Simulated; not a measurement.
# Residual resistivity of an alloy: Ir(111) with 4 layers of random Ir-Pd, 2x2, part 2 of 2

Wanted: resistance against the alloy's length, first Ir(111) with 4 layers of random Ir-Pd, 2x2.

unnamed code; plane-wave DFT, PBE, PAW files; ballistic transport by layer matching (Landauer), zero bias; PAW set soft_1.

So far. Step 3 (With 8 alloy layers): Over the solved energies the transmission per spin lies between 2.84 and 2.94, out of 5.94 channels of the lead on average (up to 6.14).

## 4. With 12 alloy layers

In 12 layers a share of 0.25 of the sites is given to Pd at random. A fresh draw is used; the growth of the resistance with length is what counts.

System of this step: Ir(111) with 12 layers of random Ir-Pd, 2x2. The cell holds 72 atoms: 60 Ir and 12 Pd. Its edges and angles: a = 5.430 Å, b = 5.430 Å, c = 39.900 Å, α = 90.0°, β = 90.0°, γ = 120.0°. It derives from Ir. Regions: lead, 24 atoms (24 Ir); scattering region, 48 atoms (36 Ir and 12 Pd). The structure is stacked along c, and the current runs across the ab planes.

input.yaml

```yaml
crystal:
  lattice:
    - [5.4297315514, 0.0, 0.0]
    - [-2.7148657757, 4.7022854592, 0.0]
    - [0.0, 0.0, 39.9002152235]
  atoms:
    - { symbol: Ir, position: [0.0, 0.0, 0.0277777778] }
    - { symbol: Ir, position: [0.0, 0.5, 0.0277777778] }
    - { symbol: Ir, position: [0.5, 0.0, 0.0277777778] }
    - { symbol: Ir, position: [0.5, 0.5, 0.0277777778] }
    - { symbol: Ir, position: [0.1666666667, 0.3333333333, 0.0833333333] }
    - { symbol: Ir, position: [0.1666666667, 0.8333333333, 0.0833333333] }
    - { symbol: Ir, position: [0.6666666667, 0.3333333333, 0.0833333333] }
    - { symbol: Ir, position: [0.6666666667, 0.8333333333, 0.0833333333] }
    - { symbol: Ir, position: [0.3333333333, 0.1666666667, 0.1388888889] }
    - { symbol: Ir, position: [0.3333333333, 0.6666666667, 0.1388888889] }
    - { symbol: Ir, position: [0.8333333333, 0.1666666667, 0.1388888889] }
    - { symbol: Ir, position: [0.8333333333, 0.6666666667, 0.1388888889] }
    - { symbol: Ir, position: [0.0, 0.0, 0.1944444444] }
    - { symbol: Ir, position: [0.0, 0.5, 0.1944444444] }
    - { symbol: Ir, position: [0.5, 0.0, 0.1944444444] }
    - { symbol: Ir, position: [0.5, 0.5, 0.1944444444] }
    - { symbol: Ir, position: [0.1666666667, 0.3333333333, 0.25] }
    - { symbol: Ir, position: [0.1666666667, 0.8333333333, 0.25] }
    - { symbol: Pd, position: [0.6666666667, 0.3333333333, 0.25] }
    - { symbol: Ir, position: [0.6666666667, 0.8333333333, 0.25] }
    - { symbol: Pd, position: [0.3333333333, 0.1666666667, 0.3055555556] }
    - { symbol: Pd, position: [0.3333333333, 0.6666666667, 0.3055555556] }
    - { symbol: Ir, position: [0.8333333333, 0.1666666667, 0.3055555556] }
    - { symbol: Ir, position: [0.8333333333, 0.6666666667, 0.3055555556] }
    - { symbol: Ir, position: [0.0, 0.0, 0.3611111111] }
    - { symbol: Pd, position: [0.0, 0.5, 0.3611111111] }
    - { symbol: Ir, position: [0.5, 0.0, 0.3611111111] }
    - { symbol: Ir, position: [0.5, 0.5, 0.3611111111] }
    - { symbol: Pd, position: [0.1666666667, 0.3333333333, 0.4166666667] }
    - { symbol: Ir, position: [0.1666666667, 0.8333333333, 0.4166666667] }
    - { symbol: Pd, position: [0.6666666667, 0.3333333333, 0.4166666667] }
    - { symbol: Ir, position: [0.6666666667, 0.8333333333, 0.4166666667] }
    - { symbol: Ir, position: [0.3333333333, 0.1666666667, 0.4722222222] }
    - { symbol: Ir, position: [0.3333333333, 0.6666666667, 0.4722222222] }
    - { symbol: Pd, position: [0.8333333333, 0.1666666667, 0.4722222222] }
    - { symbol: Ir, position: [0.8333333333, 0.6666666667, 0.4722222222] }
    - { symbol: Ir, position: [0.0, 0.0, 0.5277777778] }
    - { symbol: Ir, position: [0.0, 0.5, 0.5277777778] }
    - { symbol: Ir, position: [0.5, 0.0, 0.5277777778] }
    - { symbol: Ir, position: [0.5, 0.5, 0.5277777778] }
    - { symbol: Ir, position: [0.1666666667, 0.3333333333, 0.5833333333] }
    - { symbol: Ir, position: [0.1666666667, 0.8333333333, 0.5833333333] }
    - { symbol: Ir, position: [0.6666666667, 0.3333333333, 0.5833333333] }
    - { symbol: Ir, position: [0.6666666667, 0.8333333333, 0.5833333333] }
    - { symbol: Pd, position: [0.3333333333, 0.1666666667, 0.6388888889] }
    - { symbol: Ir, position: [0.3333333333, 0.6666666667, 0.6388888889] }
    - { symbol: Pd, position: [0.8333333333, 0.1666666667, 0.6388888889] }
    - { symbol: Ir, position: [0.8333333333, 0.6666666667, 0.6388888889] }
    - { symbol: Ir, position: [0.0, 0.0, 0.6944444444] }
    - { symbol: Pd, position: [0.0, 0.5, 0.6944444444] }
    - { symbol: Ir, position: [0.5, 0.0, 0.6944444444] }
    - { symbol: Pd, position: [0.5, 0.5, 0.6944444444] }
    - { symbol: Ir, position: [0.1666666667, 0.3333333333, 0.75] }
    - { symbol: Ir, position: [0.1666666667, 0.8333333333, 0.75] }
    - { symbol: Ir, position: [0.6666666667, 0.3333333333, 0.75] }
    - { symbol: Pd, position: [0.6666666667, 0.8333333333, 0.75] }
    - { symbol: Ir, position: [0.3333333333, 0.1666666667, 0.8055555556] }
    - { symbol: Ir, position: [0.3333333333, 0.6666666667, 0.8055555556] }
    - { symbol: Ir, position: [0.8333333333, 0.1666666667, 0.8055555556] }
    - { symbol: Ir, position: [0.8333333333, 0.6666666667, 0.8055555556] }
    - { symbol: Ir, position: [0.0, 0.0, 0.8611111111] }
    - { symbol: Ir, position: [0.0, 0.5, 0.8611111111] }
    - { symbol: Ir, position: [0.5, 0.0, 0.8611111111] }
    - { symbol: Ir, position: [0.5, 0.5, 0.8611111111] }
    - { symbol: Ir, position: [0.1666666667, 0.3333333333, 0.9166666667] }
    - { symbol: Ir, position: [0.1666666667, 0.8333333333, 0.9166666667] }
    - { symbol: Ir, position: [0.6666666667, 0.3333333333, 0.9166666667] }
    - { symbol: Ir, position: [0.6666666667, 0.8333333333, 0.9166666667] }
    - { symbol: Ir, position: [0.3333333333, 0.1666666667, 0.9722222222] }
    - { symbol: Ir, position: [0.3333333333, 0.6666666667, 0.9722222222] }
    - { symbol: Ir, position: [0.8333333333, 0.1666666667, 0.9722222222] }
    - { symbol: Ir, position: [0.8333333333, 0.6666666667, 0.9722222222] }
kpoints:
  mp_grid: { grid: [5, 5, 1] }
hamiltonian:
  xc: pbe
  pseudopotentials: { kind: paw, paw: { folder: soft_1 } }
scf:
  occupations: { method: fermi_dirac, width: 0.1 }
output:
  transmission:
    leads: [[0, 4]]
    kmesh: [10, 10]
    e_range: [-0.05, 0.05]
    de: 0.05
  write_potential: true
  write_density: true
  volumetric_format: npy
```

On the command line:

```bash
$ dft run input.yaml --threads 4 --pin off --max-ram 15360MiB --backend cpu --events-out ev --progress --plain --runs-dir out
```

Numbers of over 12 decimals in the logs are rounded to 6 here.

Log:

```text
[...]
Crystal: 72 atoms, lattice volume = 1018.738 Å³
Basis set: ecut = 420 eV, 19879 PW (Γ)
Bands: 742, of which v1, the nominal top of the filled ones, is band 618 counted from 1 (617 counted from 0)
Symmetry: 1 space group operations
[...]
k-points: 13 of 25 (time reversal used)
[...]
SCF iter   1: F=—  HF=-800009.302007 eV  |F-HF|=—  |Δ(HF+E_count)|=         —  Δρ=3.14e-1  dr2=1.41e4  ethr=3.10e-3  ⟨swp⟩=5.0  Hψ=29967  notcnv=0  defer=233
[...]
SCF iter  13: F=-799880.689552 eV  HF=-799880.689552 eV  |F-HF|=4.07e-8  |Δ(HF+E_count)|=   3.73e-9  Δρ=4.31e-7  dr2=4.13e-8  ethr=8.09e-12  ⟨swp⟩=8.9  Hψ=26604  notcnv=0
SCF 1 converged in 13 iterations: F = -799880.689552 eV  dr2 = 4.13e-8
[...]
transmission: 376 of 3744 steps passed
transmission: 752 of 3744 steps passed
[...]
transmission: 3744 of 3744 steps passed
SCF converged after 13 iterations
Free energy (F): -799880.689552 eV
[...]
Internal energy: -799878.173995 eV  (E = F + TS)
E sigma→0 (E₀):  -799879.431773 eV
Entropy (-TS):   -2.515557 eV (-34.938 meV/atom)
Fermi energy:    25.000514 eV
[...]
--- Band table (eV; the first three rows and the last of 13) ---
  k-point 0: bands = [... 614 lower, 25.6124, 25.6382, 25.6511, 25.6655, 25.6789, 25.7078, 25.7225, 25.7479, ... 120 higher]
  k-point 1: bands = [... 614 lower, 25.2571, 25.2704, 25.2762, 25.2929, 25.2995, 25.3185, 25.3278, 25.3440, ... 120 higher]
  k-point 2: bands = [... 614 lower, 24.4812, 24.5293, 24.5625, 24.6050, 24.6163, 24.6623, 24.6874, 24.7162, ... 120 higher]
  k-point 12: bands = [... 614 lower, 24.9071, 24.9268, 24.9376, 24.9663, 24.9871, 25.0018, 25.0232, 25.0655, ... 120 higher]
--- Transmission ---
  basis      : 223 plane waves across, 72 finite elements along
  points     : 52, standing for a mesh of 10 x 10
[...]
channels       : 5.780000e0 a spin
[...]
junction   : crystal 0 to crystal 0, 0.70 to 38.38 Å
    transmission   : 2.370507e0 a spin
[...]
```

Run time: 30 min. Hardware: 4 threads of Arm Neoverse V1, shared host; peak memory 7.7 GiB.

Numbers from this step:

| Quantity | Value |
| --- | --- |
| free energy | -799880.6896 eV |
| energy at zero smearing | -799879.4318 eV |
| Fermi energy | 25.00 eV |
| transmission per spin nearest the Fermi level | 2.371 |
| step of the lead's potential | 9 meV |

Per spin. The transmission, zone mean by energy, zero at the Fermi level:

```csv
energy (eV),"transmission, zone mean"
-0.0500,2.43
0.0000,2.37
0.0500,2.35
```

Over the solved energies the transmission per spin lies between 2.35 and 2.43, out of 5.98 channels of the lead on average (up to 6.26).

## 5. Resistance against length

This step: plane-wave DFT, PBE, PAW files; ballistic transport by layer matching (Landauer), zero bias; residual resistivity from the slope of the area resistance, atoms on the host's lattice; PAW set soft_1.

Numbers from this step:

```yaml
resistivity: 31.78 µΩ cm
intercept: -6.38e-4 fΩ m²
scatter_about_the_fit: 0.01929 fΩ m²
```

Resistance, by row:

```csv
run,length (Å),T,channels N,RA (fΩ m²)
n4,8.867,4.026,5.98,0.2675
n8,17.73,2.878,5.94,0.5903
n12,26.6,2.384,5.98,0.8312
```

The area resistance by length of the alloy:

```csv
length of the alloy (Å),area resistance (fΩ m²)
8.87,0.268
17.73,0.590
26.60,0.831
```

The area resistance goes from 0.27 to 0.83 fΩ m² between 8.9 and 26.6 Å, a slope of 32 µΩ cm.

By hand from the end points: (0.8312 − 0.2675) fΩ m² / (26.60 − 8.87) Å = 32 µΩ cm, since 1 fΩ m² per Å is 1000 µΩ cm.

## 6. Results

```json
{
  "resistivity from the slope": "31.8 µΩ cm",
  "area resistance over 8.87 Å": "0.268 fΩ m²",
  "area resistance over 17.7 Å": "0.590 fΩ m²",
  "area resistance over 26.6 Å": "0.831 fΩ m²"
}
```

The slope gives 32 µΩ cm. The points scatter by 0.019 fΩ m² about the line, with one random draw a length in a 2x2 cell, so the slope is a rough value. Read with a model of isotropic scattering on a spherical Fermi surface and the lead's 1.8×10¹⁵ S/m², this slope means a mean free path near 13 Å; over these lengths the model's slope is within 3 % of its bulk resistivity. The atoms sit on the host's lattice, so scattering by size misfit is left out. Spin-orbit coupling is left out, which matters for Ir. A lead's potential steps by up to 29 meV from period to period, which the log calls too much, so longer leads could move the result.

[Logs are printed without paths, hosts, clocks, repeated set-up lines and the standing remarks that a program may print on its own settings, such as how far it seeks lower states.]

[Hosts, paths, dates, database ids (printed as entryN), source tags and the programs' standing remarks are cut or masked in the printed files.]
